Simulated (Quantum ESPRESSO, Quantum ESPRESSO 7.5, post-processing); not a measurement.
# 1T-ZrSSe, 1 layer: a series in the field along the normal

What law, if any, do the results for 1T-ZrSSe, 1 layer follow against the field along the normal?

Method: plane-wave DFT, PBE, GBRV ultrasoft pseudopotentials (geometry by pw.x at PBE-D3(BJ), GBRV ultrasoft), in Quantum ESPRESSO 7.5.

Report form: the programs' logs are mostly left out.

### 1. Set-up

The cell holds 3 atoms: 1 Se, 1 Zr and 1 S. Cell: a = 3.740 Å, b = 3.740 Å, c = 20.302 Å, α = 90.0°, β = 90.0°, γ = 120.0°. It derives from ZrSSe. Vacuum lies along c.

Set-up: Cell and atoms are relaxed without a field with a D3(BJ) correction and then held. Sawtooth field with dipole correction, 17 Å of vacuum in the starting cell, Fermi-Dirac smearing of 0.002 Ry; bands along a path at each field.

Members -0.05, 0.1, -0.1, 0.2, -0.2, 0.3 and -0.3 took the same steps and show in the table alone.

This sheet is a model structure: its symmetry is held, and its stability is not tested here.

### 2. Relaxing cell and ions of the reference

What the set-up leaves free in this member is relaxed.

Contents of ref.relax.in:

```
&control
  prefix = 'ref.relax'
  outdir = './out'
  pseudo_dir = './pseudo'
  nstep = 80
  forc_conv_thr = 0.0004
  calculation = 'vc-relax'
  etot_conv_thr = 1e-06
/
&system
  ibrav = 0
  nat = 3
  ntyp = 3
  ecutwfc = 50
  ecutrho = 250
  vdw_corr = 'grimme-d3'
  dftd3_version = 4
  occupations = 'smearing'
  smearing = 'fd'
  degauss = 0.004
/
&electrons
  conv_thr = 1e-09
  mixing_beta = 0.4
  electron_maxstep = 120
  mixing_mode = 'plain'
/
&ions
/
&cell
  cell_dofree = '2Dxy'
  press_conv_thr = 0.3
/
ATOMIC_SPECIES
  Se  78.9710  se_pbe_v1.uspp.F.UPF
  Zr  91.2240  zr_pbe_v1.uspp.F.UPF
  S   32.0600  s_pbe_v1.4.uspp.F.UPF
CELL_PARAMETERS angstrom
  3.74000000000000 0.00000000000000 0.00000000000000
  -1.87000000000000 3.23893501015380 0.00000000000000
  0.00000000000000 0.00000000000000 20.30225777998044
ATOMIC_POSITIONS crystal
  Se  0.666666666700 0.333333333300 0.418672646763
  Zr  0.000000000000 0.000000000000 0.506085620319
  S   0.333333333300 0.666666666700 0.581327353237
K_POINTS automatic
  12 12 1 0 0 0
```

The run is started by

```bash
$ OMP_NUM_THREADS=1 mpirun -n 4 pw.x -nk 4 -in ref.relax.in > ref.relax.out
```

Run time: 3.7 min. Hardware: 4 MPI ranks of Intel Xeon Platinum 8375C at 2.90GHz (Ice Lake), shared host; peak memory 0.88 GiB; 15 min of CPU time.

The steps of the relaxation:

| step | energy less that of the first step (eV) | largest force (eV/Å) | volume (Å³) |
| --- | --- | --- | --- |
| 1 | 0.0000 | 1.4023 | 245.93 |
| 2 | -0.0868 | 1.0999 | 244.42 |
| 3 | -0.1581 | 0.7541 | 242.76 |
| 4 | -0.2119 | 0.1905 | 240.31 |
| 5 | -0.2150 | 0.0020 | 239.62 |
| 6 | -0.2150 | 0.0124 | 239.73 |
| 7 | -0.2151 | 0.0169 | 239.85 |
| 8 | -0.2152 | 0.0191 | 240.03 |
| 9 | -0.2153 | 0.0179 | 240.31 |
| 10 | -0.2154 | 0.0104 | 240.72 |
| 11 | -0.2154 | 0.0042 | 240.83 |
| 12 | -0.2153 | 0.0042 | 240.83 |

| cell as run | before | after | change |
| --- | --- | --- | --- |
| a (Å) | 3.740 | 3.701 | -1.0 % |
| b (Å) | 3.740 | 3.701 | -1.0 % |

The atoms that moved most (Å, along periodic axes as changes of fractional coordinates times the final cell, across vacuum about the mean position):

| atom | dx | dy | dz | length |
| --- | --- | --- | --- | --- |
| S3 | 0.000 | 0.000 | -0.127 | 0.127 |
| Se1 | 0.000 | 0.000 | 0.127 | 0.127 |

Final coordinates:

```
Se Zr S
1.0
     3.70096    0.00000    0.00000
    -1.85048    3.20513    0.00000
     0.00000    0.00000   20.30226
Se Zr S
1 1 1
Cartesian
  1.8505 1.0684 8.6268
  0.0000 0.0000 10.2751
  0.0000 2.1368 11.6750
```

 The last row is no step: it is a fresh SCF in the final cell with a new plane-wave basis, +0 meV from the row before.

Read from the output:

```
free energy             : -2275.3073 eV
energy at zero smearing : -2275.3072 eV
Fermi energy            : -1.555 eV
```

### 3. SCF with pw.x, 0 V/Å

The self-consistent run of this member.

Level of this step: plane-wave DFT, PBE, GBRV ultrasoft pseudopotentials (Quantum ESPRESSO 7.5).

Contents of m0.scf.in:

```
&control
  prefix = 'm0.scf'
  outdir = './out'
  pseudo_dir = './pseudo'
  calculation = 'scf'
  tprnfor = .true.
  tefield = .true.
  dipfield = .true.
/
&system
  ibrav = 0
  nat = 3
  ntyp = 3
  ecutwfc = 40
  ecutrho = 200
  occupations = 'smearing'
  smearing = 'fd'
  degauss = 0.002
  edir = 3
  emaxpos = 0.97
  eopreg = 0.04
  eamp = 0.0
  nbnd = 18
/
&electrons
  conv_thr = 1e-09
  mixing_beta = 0.4
  electron_maxstep = 120
  mixing_mode = 'plain'
/
ATOMIC_SPECIES
  Se  78.9710  se_pbe_v1.uspp.F.UPF
  Zr  91.2240  zr_pbe_v1.uspp.F.UPF
  S   32.0600  s_pbe_v1.4.uspp.F.UPF
CELL_PARAMETERS angstrom
  3.70096212600000 0.00000000000000 0.00000000000000
  -1.85048106300000 3.20512722000000 0.00000000000000
  0.00000000000000 0.00000000000000 20.30225778000000
ATOMIC_POSITIONS crystal
  Se  0.666666666700 0.333333333300 0.424920278400
  Zr  0.000000000000 0.000000000000 0.506104437700
  S   0.333333333300 0.666666666700 0.575060904200
K_POINTS automatic
  12 12 1 0 0 0
```

The run is started by

```bash
$ OMP_NUM_THREADS=1 mpirun -n 4 pw.x -nk 4 -in m0.scf.in > m0.scf.out
```

Wall time 46 s (4 MPI ranks); peak memory 0.54 GiB.

Read from the output:

```
free energy                          : -2274.5324 eV
Fermi energy                         : -1.537 eV
dipole along the normal              : 0.002019 e·Å
valence top, on the run's zero       : -1.840 eV
conduction bottom, on the run's zero : -1.214 eV
gap by band count                    : 0.6251 eV
```

### 4. Electrostatic potential, 0 V/Å

plot_num = 11 writes the bare and Hartree potential, from which vacuum levels or, in a crystal, the mean potential are read.

Contents of m0.pot.in:

```
&inputpp
  prefix = 'm0.scf'
  outdir = './out'
  filplot = 'm0.pot.dat'
  plot_num = 11
/
```

The run is started by

```bash
$ OMP_NUM_THREADS=1 mpirun -n 4 pp.x -in m0.pot.in > m0.pot.out
```

It took 1.5 s on 4 MPI ranks; peak memory 0.1 GiB.

This step gave:

```
slope of the potential above                                          : 1.20e-5 eV/Å
upper vacuum line continued to the top atoms, over the valence top    : 5.767 eV
slope of the potential below                                          : -1.46e-5 eV/Å
lower vacuum line continued to the bottom atoms, over the valence top : 5.798 eV
vacuum level at the upper face over the valence top of the mesh       : 5.767 eV
vacuum level at the lower face over the valence top of the mesh       : 5.798 eV
```

Electrostatic potential energy of an electron, with the sawtooth; zero at the highest filled level of the SCF mesh. The potential energy, planar mean by z:

| z (Å) | potential energy, planar mean (eV) |
| --- | --- |
| 0.0 | 5.79 |
| 0.5 | 5.80 |
| 1.0 | 5.80 |
| 1.5 | 5.80 |
| 2.0 | 5.80 |
| 2.5 | 5.80 |
| 3.0 | 5.80 |
| 3.5 | 5.80 |
| 4.0 | 5.80 |
| 4.5 | 5.80 |
| 5.0 | 5.80 |
| 5.5 | 5.79 |
| 6.0 | 5.78 |
| 6.5 | 5.73 |
| 7.0 | 5.48 |
| 7.5 | 4.32 |
| 8.0 | -0.794 |
| 8.5 | -10.6 |
| 9.0 | -8.37 |
| 9.5 | -4.98 |
| 10.0 | -16.2 |
| 10.5 | -17.6 |
| 11.0 | -7.20 |
| 11.5 | -9.32 |
| 12.0 | -5.35 |
| 12.5 | 2.87 |
| 13.0 | 5.17 |
| 13.5 | 5.65 |
| 14.0 | 5.74 |
| 14.5 | 5.76 |
| 15.0 | 5.77 |
| 15.5 | 5.77 |
| 16.0 | 5.77 |
| 16.5 | 5.77 |
| 17.0 | 5.77 |
| 17.5 | 5.77 |
| 18.0 | 5.77 |
| 18.5 | 5.77 |
| 19.0 | 5.77 |
| 19.5 | 5.77 |
| 20.0 | 5.78 |

### 5. Bands along a path, 0 V/Å

Bands along a path place the edges.

m0.bands.in, as its differences from the input of step 3:

```diff
@@ -1,7 +1,6 @@
 &control
-  prefix = 'm0.scf'
+  prefix = 'm0.bands'
   outdir = './out'
   pseudo_dir = './pseudo'
-  calculation = 'scf'
-  tprnfor = .true.
+  calculation = 'bands'
   tefield = .true.
@@ -25,6 +24,6 @@
 &electrons
-  conv_thr = 1e-09
+  conv_thr = 1e-07
   mixing_beta = 0.4
   electron_maxstep = 120
-  mixing_mode = 'plain'
+  mixing_mode = 'local-TF'
 /
@@ -42,3 +41,7 @@
   S   0.333333333300 0.666666666700 0.575060904200
-K_POINTS automatic
-  12 12 1 0 0 0
+K_POINTS crystal_b
+4
+  0.0000000000 0.0000000000 0.0000000000 10
+  0.5000000000 0.0000000000 0.0000000000 10
+  0.3333333333 0.3333333333 0.0000000000 10
+  0.0000000000 0.0000000000 0.0000000000 1
```

The run is started by

```bash
$ cp -r out/m0.scf.save out/m0.bands.save
$ cp out/m0.scf.xml out/m0.bands.xml
$ OMP_NUM_THREADS=1 mpirun -n 4 pw.x -nk 4 -in m0.bands.in > m0.bands.out
```

Elapsed: 17 s, on 4 MPI ranks; peak memory 0.37 GiB.

This step gave:

* valence top, on the run's zero: -1.839 eV
* gap by band count: 0.6250 eV

Band numbers count within the set of bands kept for display. Electronic bands along the path, in eV, zero at the highest filled level of the SCF mesh; v1 is the highest filled band, c1 the lowest empty one:

| point | v4 | v3 | v2 | v1 | c1 | c2 | c3 | c4 |
| --- | --- | --- | --- | --- | --- | --- | --- | --- |
| Γ | -2.87 | -1.24 | 0.00 | 0.00 | 1.24 | 1.24 | 1.99 | 4.72 |
| halfway | -2.68 | -2.50 | -0.91 | -0.85 | 1.00 | 2.40 | 2.66 | 4.03 |
| M | -2.73 | -2.65 | -1.53 | -1.02 | 0.63 | 2.89 | 3.22 | 5.03 |
| halfway | -2.71 | -2.45 | -1.99 | -1.58 | 1.37 | 2.79 | 2.95 | 4.47 |
| K | -3.40 | -2.28 | -2.05 | -1.99 | 2.02 | 2.48 | 2.74 | 4.62 |
| halfway | -2.96 | -2.35 | -1.58 | -0.86 | 1.54 | 1.96 | 3.00 | 4.03 |
| Γ | -2.87 | -1.24 | 0.00 | 0.00 | 1.24 | 1.24 | 1.99 | 4.72 |

Along this path the valence top lies at Γ and the conduction bottom at M.

### 6. Ground state, 0.05 V/Å

m1.scf.in, as its differences from the input of step 3:

```diff
@@ -1,3 +1,3 @@
 &control
-  prefix = 'm0.scf'
+  prefix = 'm1.scf'
   outdir = './out'
@@ -21,3 +21,3 @@
   eopreg = 0.04
-  eamp = 0.0
+  eamp = 0.00097235
   nbnd = 18
@@ -29,2 +29,3 @@
   mixing_mode = 'plain'
+  startingpot = 'file'
 /
```

The run is started by

```bash
$ cp -r out/m0.scf.save out/m1.scf.save
$ OMP_NUM_THREADS=1 mpirun -n 4 pw.x -nk 4 -in m1.scf.in > m1.scf.out
```

It took 39 s on 4 MPI ranks; peak memory 0.57 GiB; 2.6 min of CPU time.

Numbers from this step:

```
free energy                          : -2274.5329 eV
Fermi energy                         : -1.532 eV
dipole along the normal              : 0.01836 e·Å
valence top, on the run's zero       : -1.836 eV
conduction bottom, on the run's zero : -1.208 eV
gap by band count                    : 0.6276 eV
```

### 7. Ground state, 0.4 V/Å

m9.scf.in, as its differences from the input of step 6:

```diff
@@ -1,3 +1,3 @@
 &control
-  prefix = 'm1.scf'
+  prefix = 'm9.scf'
   outdir = './out'
@@ -21,3 +21,3 @@
   eopreg = 0.04
-  eamp = 0.00097235
+  eamp = 0.00777876
   nbnd = 18
```

The run is started by

```bash
$ cp -r out/m0.scf.save out/m9.scf.save
$ OMP_NUM_THREADS=1 mpirun -n 4 pw.x -nk 4 -in m9.scf.in > m9.scf.out
```

It took 49 s on 4 MPI ranks; peak memory 0.65 GiB.

This step gave:

- free energy: -2274.5594 eV
- Fermi energy: -1.501 eV
- dipole along the normal: 0.1331 e·Å
- valence top, on the run's zero: -1.814 eV
- conduction bottom, on the run's zero: -1.168 eV
- gap by band count: 0.6453 eV

### 8. Self-consistent run, -0.4 V/Å

m10.scf.in, as its differences from the input of step 7:

```diff
@@ -1,3 +1,3 @@
 &control
-  prefix = 'm9.scf'
+  prefix = 'm10.scf'
   outdir = './out'
@@ -21,3 +21,3 @@
   eopreg = 0.04
-  eamp = 0.00777876
+  eamp = -0.00777876
   nbnd = 18
```

The run is started by

```bash
$ cp -r out/m0.scf.save out/m10.scf.save
$ OMP_NUM_THREADS=1 mpirun -n 4 pw.x -nk 4 -in m10.scf.in > m10.scf.out
```

Wall time 52 s (4 MPI ranks); peak memory 0.71 GiB.

Numbers from this step:

| Item | Value |
| --- | --- |
| free energy | -2274.5578 eV |
| Fermi energy | -1.585 eV |
| dipole along the normal | -0.1290 e·Å |
| valence top, on the run's zero | -1.878 eV |
| conduction bottom, on the run's zero | -1.272 eV |
| gap by band count | 0.6062 eV |

### 9. The series side by side

The series in one table, energies over the lowest:

| the field along the normal | dipole (e Å) | gap along the path (eV) | upper vacuum line at the top atoms, over the zero (eV) | lower vacuum line at the bottom atoms, over the zero (eV) | energy (eV) |
| --- | --- | --- | --- | --- | --- |
| -0.4 V/Å | -0.129 | 0.6064 | 6.13 | 5.381 | 0.0016 |
| -0.3 V/Å | -0.09621 | 0.6109 | 6.037 | 5.484 | 0.0129 |
| -0.2 V/Å | -0.06344 | 0.6153 | 5.946 | 5.588 | 0.0208 |
| -0.1 V/Å | -0.03075 | 0.6203 | 5.856 | 5.692 | 0.0255 |
| -0.05 V/Å | -0.01437 | 0.6226 | 5.811 | 5.745 | 0.0267 |
| 0 V/Å | 0.002019 | 0.625 | 5.767 | 5.798 | 0.0270 |
| 0.05 V/Å | 0.01836 | 0.6275 | 5.723 | 5.851 | 0.0265 |
| 0.1 V/Å | 0.03473 | 0.6299 | 5.679 | 5.904 | 0.0252 |
| 0.2 V/Å | 0.06741 | 0.6352 | 5.593 | 6.012 | 0.0200 |
| 0.3 V/Å | 0.1002 | 0.64 | 5.507 | 6.121 | 0.0117 |
| 0.4 V/Å | 0.1331 | 0.6452 | 5.422 | 6.232 | 0.0000 |

### 10. Worked from the printed numbers

4πα/A = 180.95 × 0.3274 e Å²/V / 11.862 Å² = 4.99 Å.

In linear response the energy changes by −(p₀ + p)E/2: at 0.2 V/Å, −(0.0020 + 0.0674) × 0.2/2 = -0.0069 eV; the runs give -0.0069 eV.

### 11. Outcome

```yaml
4pi_alpha_a_from_the_weak_fields: 4.99 Å
gap_along_the_path_at_minus_0p4_v_a_and_at_0p4_v_a: 0.61, 0.65 eV
upper_vacuum_line_at_the_top_atoms_over_the_zero_at_minus_0p4_v_a_and_at_0p4_v_a: 6.13, 5.42 eV
lower_vacuum_line_at_the_bottom_atoms_over_the_zero_at_minus_0p4_v_a_and_at_0p4_v_a: 5.38, 6.23 eV
```

What this shows: The series holds 11 members; 4πα/A from the weak fields: 4.99 Å (PBE, GBRV ultrasoft). The strongest fields leave the weak-field line by 0.1 % of the induced dipole. From -0.4 V/Å to 0.4 V/Å the gap along the path rises from 0.61 to 0.65 eV. From -0.4 V/Å to 0.4 V/Å the upper vacuum line at the top atoms, over the zero falls from 6.13 to 5.42 eV. From -0.4 V/Å to 0.4 V/Å the lower vacuum line at the bottom atoms, over the zero rises from 5.38 to 6.23 eV. Ions are held; semilocal gaps are too small; in strong fields empty levels can belong to the vacuum.

[Logs are printed without paths, hosts, clocks, repeated set-up lines and the standing remarks that a program may print on its own settings, such as how far it seeks lower states.]

[Hosts, paths, dates, database ids (printed as entryN), source tags and the programs' standing remarks are cut or masked in the printed files.]

[Maps of the electrostatic potential energy from the unnamed code leave out the sawtooth potential of an applied field or a dipole correction, so their vacuum need not be flat; planar profiles and work functions include it.]
